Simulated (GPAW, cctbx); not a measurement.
## Reading charge transfer from structure factors

MgPb2Au2, I4/mmm (no. 139), a = 4.9649 Å, b = 4.9649 Å, c = 11.8450 Å, α = 90.00°, β = 90.00°, γ = 90.00°.

| atom | mult. | x | y | z |
| --- | --- | --- | --- | --- |
| Pb1 | 4 | 1/2 | 1/2 | 0.1307 |
| Au1 | 4 | 1/2 | 0 | 1/4 |
| Mg1 | 2 | 0 | 0 | 0 |

The start was made by putting kin elements into a known structure type; the compound need not exist, or be stable, in this form.

Absolute values of the static structure factors of the conventional cell from DFT (PBE, GPAW) against free spherical atoms, in electrons:

| hkl | d (Å) | free atoms | crystal |
| --- | --- | --- | --- |
| 002 | 5.923 | 305.22 | 305.53 |
| 101 | 4.579 | 188.82 | 189.15 |
| 110 | 3.511 | 28.42 | 28.37 |
| 103 | 3.090 | 244.79 | 244.44 |
| 112 | 3.020 | 278.15 | 277.63 |
| 004 | 2.961 | 12.28 | 11.71 |
| 200 | 2.482 | 563.40 | 562.54 |
| 202 | 2.289 | 265.29 | 264.53 |
| 114 | 2.264 | 513.69 | 512.98 |
| 211 | 2.182 | 166.42 | 166.42 |

**Question.** Which way does charge move, and which reflections show it best?

Project each element's phase sum on the total phase. |F| rises if density moves to atoms that scatter in phase and falls if it moves to atoms that scatter against it; the rule is for low angles, since changes of shape take over beyond. Where all elements are in phase the terms compete, and the compactness of the donor's and the acceptor's density matters too.

| hkl | Pb in phase | Au in phase | Mg in phase | change (e) | (%) |
| --- | --- | --- | --- | --- | --- |
| 002 | +0.3 | +4.0 | -2.0 | +0.31 | +0.1 |
| 101 | +2.7 | 0.0 | -2.0 | +0.34 | +0.2 |
| 110 | +4.0 | -4.0 | +2.0 | -0.06 | -0.2 |
| 103 | +3.1 | 0.0 | +2.0 | -0.35 | -0.1 |
| 112 | -0.3 | +4.0 | +2.0 | -0.52 | -0.2 |
| 004 | -4.0 | +4.0 | +2.0 | -0.56 | -4.6 |
| 200 | +4.0 | +4.0 | +2.0 | -0.85 | -0.2 |
| 202 | +0.3 | +4.0 | -2.0 | -0.76 | -0.3 |

Low-angle reflections that set elements apart and change by more than 0.05 e: 002, 101, 110, 103, 112, 004 and 202. The signs fit a gain of density on Pb and Au and a loss on Mg, apart from 202. The best witness is 004, -4.6 %, where Au enters with +4.0. The real-space density agrees: Voronoi charges Pb -0.02, Au -0.11, Mg +0.26 e. The shortest bond, Pb–Au, has Δρ = +0.04 e/Å³ at its midpoint.

Run times and hardware (MgPb2Au2), on shared hosts:

| program | run | level | atoms | k-mesh | cutoff | hardware | wall time |
| --- | --- | --- | --- | --- | --- | --- | --- |
| GPAW | relaxation | PBE | 5 | 5×5×5 | 570 eV | 4 MPI ranks of Arm Neoverse N1 | 8 min |
| GPAW | SCF and density | PBE | 5 | 5×5×5 | 450 eV | 4 MPI ranks of Arm Neoverse N1 | 71 s |
| cctbx | structure factors | – | – | – | – | 1 thread of Arm Neoverse N1 | 0.6 s |

Each time is that of one step. Some steps read the files of earlier runs, which need not all be listed here.
